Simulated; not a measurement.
Entries from a set of simulations; values are calculated unless marked as measured.

**ScI3 monolayer in a perpendicular field**

The cell holds 8 atoms: 6 I and 2 Sc. Its edges and angles: a = 7.146 Å, b = 7.146 Å, c = 21.355 Å, α = 90.0°, β = 90.0°, γ = 120.0°. Vacuum lies along c.

```xyz
8
Lattice="7.1458 0.0000 0.0000 -3.5729 6.1885 0.0000 0.0000 0.0000 21.3548" Properties=species:S:1:pos:R:3
I     4.6798    0.0000    9.0000
I    -2.3399    4.0528    9.0000
I     1.2330    2.1356    9.0000
Sc    0.0000    4.1257   10.6774
Sc    3.5729    2.0628   10.6774
I     2.4660    0.0000   12.3548
I    -1.2330    2.1356   12.3548
I     2.3399    4.0528   12.3548
```

```yaml
method: plane-wave DFT, PBE-D3(BJ), built-in PAW (and 3 further levels or steps)
program: unnamed code
settings_of_one_run: cutoff 420 eV, 6×6×1 k-mesh, smearing width 0.02585 eV, 1 layers, stack ScI3 monolayer, PAW set soft 2
cost: 13 runs, 12 min in all on 8 threads of Arm Neoverse V2, shared host (the runs of this entry)
notes: The program’s warnings: xc potential rough in thin density. Semilocal functionals give gaps that are too small, and excitons are not included. The field series itself is without spin-orbit coupling.
gap_without_field: 2.04 eV
ionisation_energy_upper_face: 6.13 eV
electron_affinity_upper_face: 4.08 eV
equivalent_conductor_thickness_atoms_held: 5.37 Å
equivalent_conductor_thickness_atoms_relaxed: 5.57 Å
```

The induced dipole equals that of a perfect conductor 5.37 Å thick, while the outer atoms lie 3.35 Å apart; an out-of-plane ε follows only once a thickness t is chosen, by 1 − 1/ε = 5.37 Å / t. The gap stays within 0.01 eV of 2.04 eV over the fields run, up to 0.35 V/Å in size.

[Logs are printed without paths, hosts, clocks, repeated set-up lines and the standing remarks that a program may print on its own settings, such as how far it seeks lower states.]

[Hosts, paths, dates, database ids (printed as entryN), source tags and the programs' standing remarks are cut or masked in the printed files.]

[Maps of the electrostatic potential energy from the program leave out the sawtooth potential of an applied field or a dipole correction, so their vacuum need not be flat; planar profiles and work functions include it.]
